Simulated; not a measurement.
# Simulated STM of Au(111)-(2x1)-Sb, fcc site, part 4 of 4

What would an STM show on Au(111)-(2x1)-Sb, fcc site at several biases?

Plane-wave DFT, LDA, built-in PAW (the session's first sound run).

So far, work function, upper face (eV): step 2 (relaxation, LDA) 4.26; step 3 (images and spectra, LDA) 4.29; step 4 (another functional: hamiltonian.xc = "pbe") 4.05; step 5 (another functional: hamiltonian.xc = "rpbe") 3.95.

**7. A changed input: scf.algorithm = "density_mixing"**

Level of this step: plane-wave DFT, LDA, built-in PAW; Tersoff-Hamann images.

Another changed input: it repeats the earlier run that gave the images with scf.algorithm to density_mixing; its output block differs too.

Input file input.yaml:

```yaml
crystal:
  lattice:
    - [5.7699913345, 0.0, 0.0]
    - [1.4424978336, 2.4984795376, 0.0]
    - [0.0, 0.0, 26.3230030982]
  atoms:
    - { symbol: Au, position: [0.0, 0.0, 0.3229114842] }
    - { symbol: Au, position: [0.5, 0.0, 0.3229114842] }
    - { symbol: Au, position: [0.16666667, 0.33333333, 0.4123993398] }
    - { symbol: Au, position: [0.66666667, 0.33333333, 0.4123993398] }
    - { symbol: Au, position: [0.3322650448, 0.6693660678, 0.4994536615] }
    - { symbol: Au, position: [0.8343620526, 0.667029519, 0.5008068692] }
    - { symbol: Au, position: [-0.0107037821, 0.0133332641, 0.5905898456] }
    - { symbol: Au, position: [0.5097648619, -0.0069224819, 0.5875587714] }
    - { symbol: Sb, position: [0.2114519686, 0.2911590494, 0.6712684718] }
kpoints:
  mp_grid: { grid: [12, 24, 1] }
hamiltonian:
  xc: lda
scf:
  occupations: { method: fermi_dirac, width: 0.05 }
  convergence: { dr2_threshold: 1.0e-09 }
  n_extra_bands: 20
  algorithm: density_mixing
efield:
  axis: 3
  dipole_correction: true
  ramp_position: 0.97
  ramp_width: 0.06
output:
  band_densities: [{ e_range: [-0.5, 0] }, { e_range: [0, 0.5] }]
  write_potential: true
  write_density: true
  volumetric_format: npy
```

The run is started by

```
$ dft run input.yaml --threads 4 --pin off --max-ram 6144MiB --backend cpu --events-out ev --progress --plain --runs-dir out
```

Numbers of over 12 decimals in the logs are rounded to 6 here.

Output:

```text
[...]
Crystal: 9 atoms, lattice volume = 379.478 Å³
Basis set: ecut = 420 eV, 7447 PW (Γ)
Bands: 104, of which v1, the nominal top of the filled ones, is band 84 counted from 1 (83 counted from 0)
Symmetry: 1 space group operations
[...]
k-points: 146 of 288 (time reversal used)
[...]
SCF iter   1: F=—  HF=-109253.697852 eV  |F-HF|=—  |Δ(HF+E_count)|=         —  Δρ=5.90e-3  dr2=1.45e0  ethr=1.77e-3  p=0.036 e·Å  D=1.72e-2 V/Å  ΔV_dip=-0.45 eV  dr2_dipole=8.57e-1  V_vac-E_F(+/−)=4.50/4.95 eV  ⟨swp⟩=8.1  Hψ=67409  notcnv=0  defer=1065
[...]
SCF iter  10: F=-109253.637304 eV  HF=-109253.637304 eV  |F-HF|=1.38e-9  |Δ(HF+E_count)|=   9.85e-9  Δρ=3.05e-7  dr2=3.23e-10  ethr=1.00e-12  p=0.100 e·Å  D=4.75e-2 V/Å  ΔV_dip=-1.25 eV  dr2_dipole=8.46e-12  V_vac-E_F(+/−)=4.29/5.54 eV  ⟨swp⟩=16.9  Hψ=67930  notcnv=0
SCF 1 converged in 10 iterations: F = -109253.637304 eV  dr2 = 3.23e-10
[...]
SCF converged after 10 iterations
Free energy (F): -109253.637304 eV
[...]
Internal energy: -109253.612237 eV  (E = F + TS)
E sigma→0 (E₀):  -109253.624771 eV
Entropy (-TS):   -0.025068 eV (-2.785 meV/atom)
Fermi energy:    5.269778 eV
Dipole field:    D = 0.047517 V/Å  (p = 0.099649 e·Å, saw-weighted, corrected)
Work function:   Φ+ = 4.2919 eV   Φ− = 5.5426 eV
[...]
--- Band table (eV; the first three rows and the last of 146) ---
  k-point 0: bands = [... 80 lower, 3.5223, 3.8306, 4.1220, 4.6285, 5.1652, 5.7586, 6.2246, 6.5951, ... 16 higher]
  k-point 1: bands = [... 80 lower, 3.4663, 3.7115, 4.1680, 4.7499, 5.2226, 5.7108, 6.2620, 6.9619, ... 16 higher]
  k-point 2: bands = [... 80 lower, 3.5325, 3.6501, 4.1999, 4.9658, 5.3736, 5.7400, 6.5914, 7.5448, ... 16 higher]
  k-point 145: bands = [... 80 lower, 5.0795, 5.4580, 5.7344, 6.1635, 6.8351, 7.0202, 8.1586, 8.7215, ... 16 higher]
--- Band densities, each state counted as filled ---
  window                                       electrons  max residual (eV)  cut levels
  e_range: [-0.5, 0]                            1.513889             2.8e-6           0
  e_range: [0, 0.5]                             1.604167             5.7e-5           0
```

The job ended after 7.1 min (4 threads of Arm Neoverse N1, shared host; peak memory 5.3 GiB; 28 min of CPU time).

Numbers from this step:

- energy at zero smearing: -109253.6248 eV
- work function, upper face: 4.292 eV
- work function, lower face: 5.543 eV
- dipole along the normal: 0.09965 e·Å
- decay constant at -0.5 V: 1.244 Å⁻¹
- decay constant at +0.5 V: 1.152 Å⁻¹
- step between the vacuum levels: -1.251 eV

Tip height over the top atom over a1 and a2. Constant current at the density 2.223e-05 e/Å^3, sample bias -0.5 V.

Values in Å, 12 rows by 16 columns, each cell a mean:
```
3.51 3.55 3.58 3.60 3.61 3.60 3.58 3.53 3.46 3.38 3.30 3.26 3.27 3.32 3.39 3.46
3.53 3.56 3.58 3.59 3.58 3.57 3.55 3.51 3.44 3.37 3.30 3.27 3.29 3.35 3.42 3.48
3.56 3.58 3.59 3.58 3.57 3.55 3.52 3.49 3.42 3.36 3.30 3.27 3.30 3.37 3.44 3.51
3.59 3.61 3.62 3.60 3.58 3.54 3.50 3.46 3.39 3.33 3.28 3.25 3.29 3.37 3.46 3.53
3.61 3.64 3.65 3.63 3.60 3.55 3.50 3.44 3.37 3.30 3.25 3.23 3.28 3.37 3.46 3.54
3.62 3.66 3.67 3.66 3.62 3.57 3.51 3.44 3.36 3.28 3.23 3.21 3.26 3.35 3.45 3.54
3.61 3.66 3.69 3.68 3.65 3.60 3.54 3.46 3.36 3.27 3.21 3.18 3.23 3.32 3.43 3.53
3.60 3.66 3.69 3.70 3.67 3.63 3.57 3.49 3.38 3.28 3.20 3.17 3.21 3.30 3.40 3.51
3.58 3.64 3.68 3.70 3.68 3.65 3.59 3.51 3.40 3.30 3.21 3.17 3.19 3.28 3.38 3.48
3.55 3.61 3.66 3.68 3.68 3.66 3.61 3.54 3.43 3.33 3.24 3.18 3.20 3.27 3.36 3.45
3.52 3.58 3.63 3.66 3.67 3.65 3.61 3.55 3.45 3.35 3.27 3.21 3.22 3.28 3.36 3.44
3.51 3.56 3.60 3.63 3.64 3.63 3.60 3.55 3.46 3.37 3.29 3.23 3.24 3.30 3.37 3.44
```
Columns: a1 from 0 to 0.95; rows upwards: a2 from 0 to 0.95.

Tip height over the top atom over a1 and a2. Constant current at the density 4.378e-05 e/Å^3, sample bias +0.5 V.

Ten even steps from '0' (3.14 Å) to '9' (3.71 Å):
```
67788888765321112345
67788887764321112345
67788887654321123456
77888877654321123456
78888877654321123456
78888877654321123457
88888877654211123467
88998877653211113467
89999887653210012467
89999987653210012457
89999987653210012457
89999987654210002357
89999988654210001356
78999998754210001346
78999998764210001246
78999998764310001245
68899998764310001245
67899998765321001245
67889988765321011245
67888988765321112345
```
Columns: a1 from 0 to 0.95; rows upwards: a2 from 0 to 0.95.

```tsv
quantity	this run	earlier run	difference
work function, upper face (eV)	4.292	4.292	5.7e-11
work function, lower face (eV)	5.543	5.543	-7.4e-11
dipole along the normal (e·Å)	0.09965	0.09965	-1.0e-11
decay constant at -0.5 V (Å⁻¹)	1.244	1.244	4.2e-13
corrugation at -0.5 V, setpoint from 3.5 Å (Å)	0.5390	0.5390	-3.3e-13
decay constant at +0.5 V (Å⁻¹)	1.152	1.152	2.5e-7
corrugation at +0.5 V, setpoint from 3.5 Å (Å)	0.5673	0.5673	4.1e-8
```

Nothing in the table moves by 0.01 in its unit (for the dipole 0.5 % and 5e-5 e·Å).

**8. Results**

- work function: 4.29 eV
- filled states, sample bias -0.1 V, setpoint the mean density at 3.5 Å: corrugation 0.46 Å, highest over Sb
- filled states, sample bias -0.5 V, setpoint the mean density at 3.5 Å: corrugation 0.54 Å, highest over Sb
- filled states, sample bias -1 V, setpoint the mean density at 3.5 Å: corrugation 0.52 Å, highest over Sb
- empty states, sample bias +0.1 V, setpoint the mean density at 3.5 Å: corrugation 0.65 Å, highest over Sb
- empty states, sample bias +0.5 V, setpoint the mean density at 3.5 Å: corrugation 0.57 Å, highest over Sb
- empty states, sample bias +1 V, setpoint the mean density at 3.5 Å: corrugation 0.47 Å, highest over Sb

In words: The bright spots lie over Sb in the filled states and over Sb in the empty states, with corrugations from 0.46 to 0.65 Å. Between 3 and 5 Å the density falls as exp(−2κz) with κ from 1.12 to 1.24 Å⁻¹, so the current drops by a factor of 9.4 to 12 per ångström. Windows of 0.1 eV or less hold few states of the mesh, so their images are sensitive to sampling. The Tersoff-Hamann model takes an s-wave tip and leaves out forces between tip and sample. The in-plane cell was held at the value typed in, not relaxed. Spin-orbit coupling is left out, which matters for the bands of elements this heavy.

[Logs are printed without paths, hosts, clocks, repeated set-up lines and the standing remarks that a program may print on its own settings, such as how far it seeks lower states.]

[Hosts, paths, dates, database ids (printed as entryN), source tags and the programs' standing remarks are cut or masked in the printed files.]
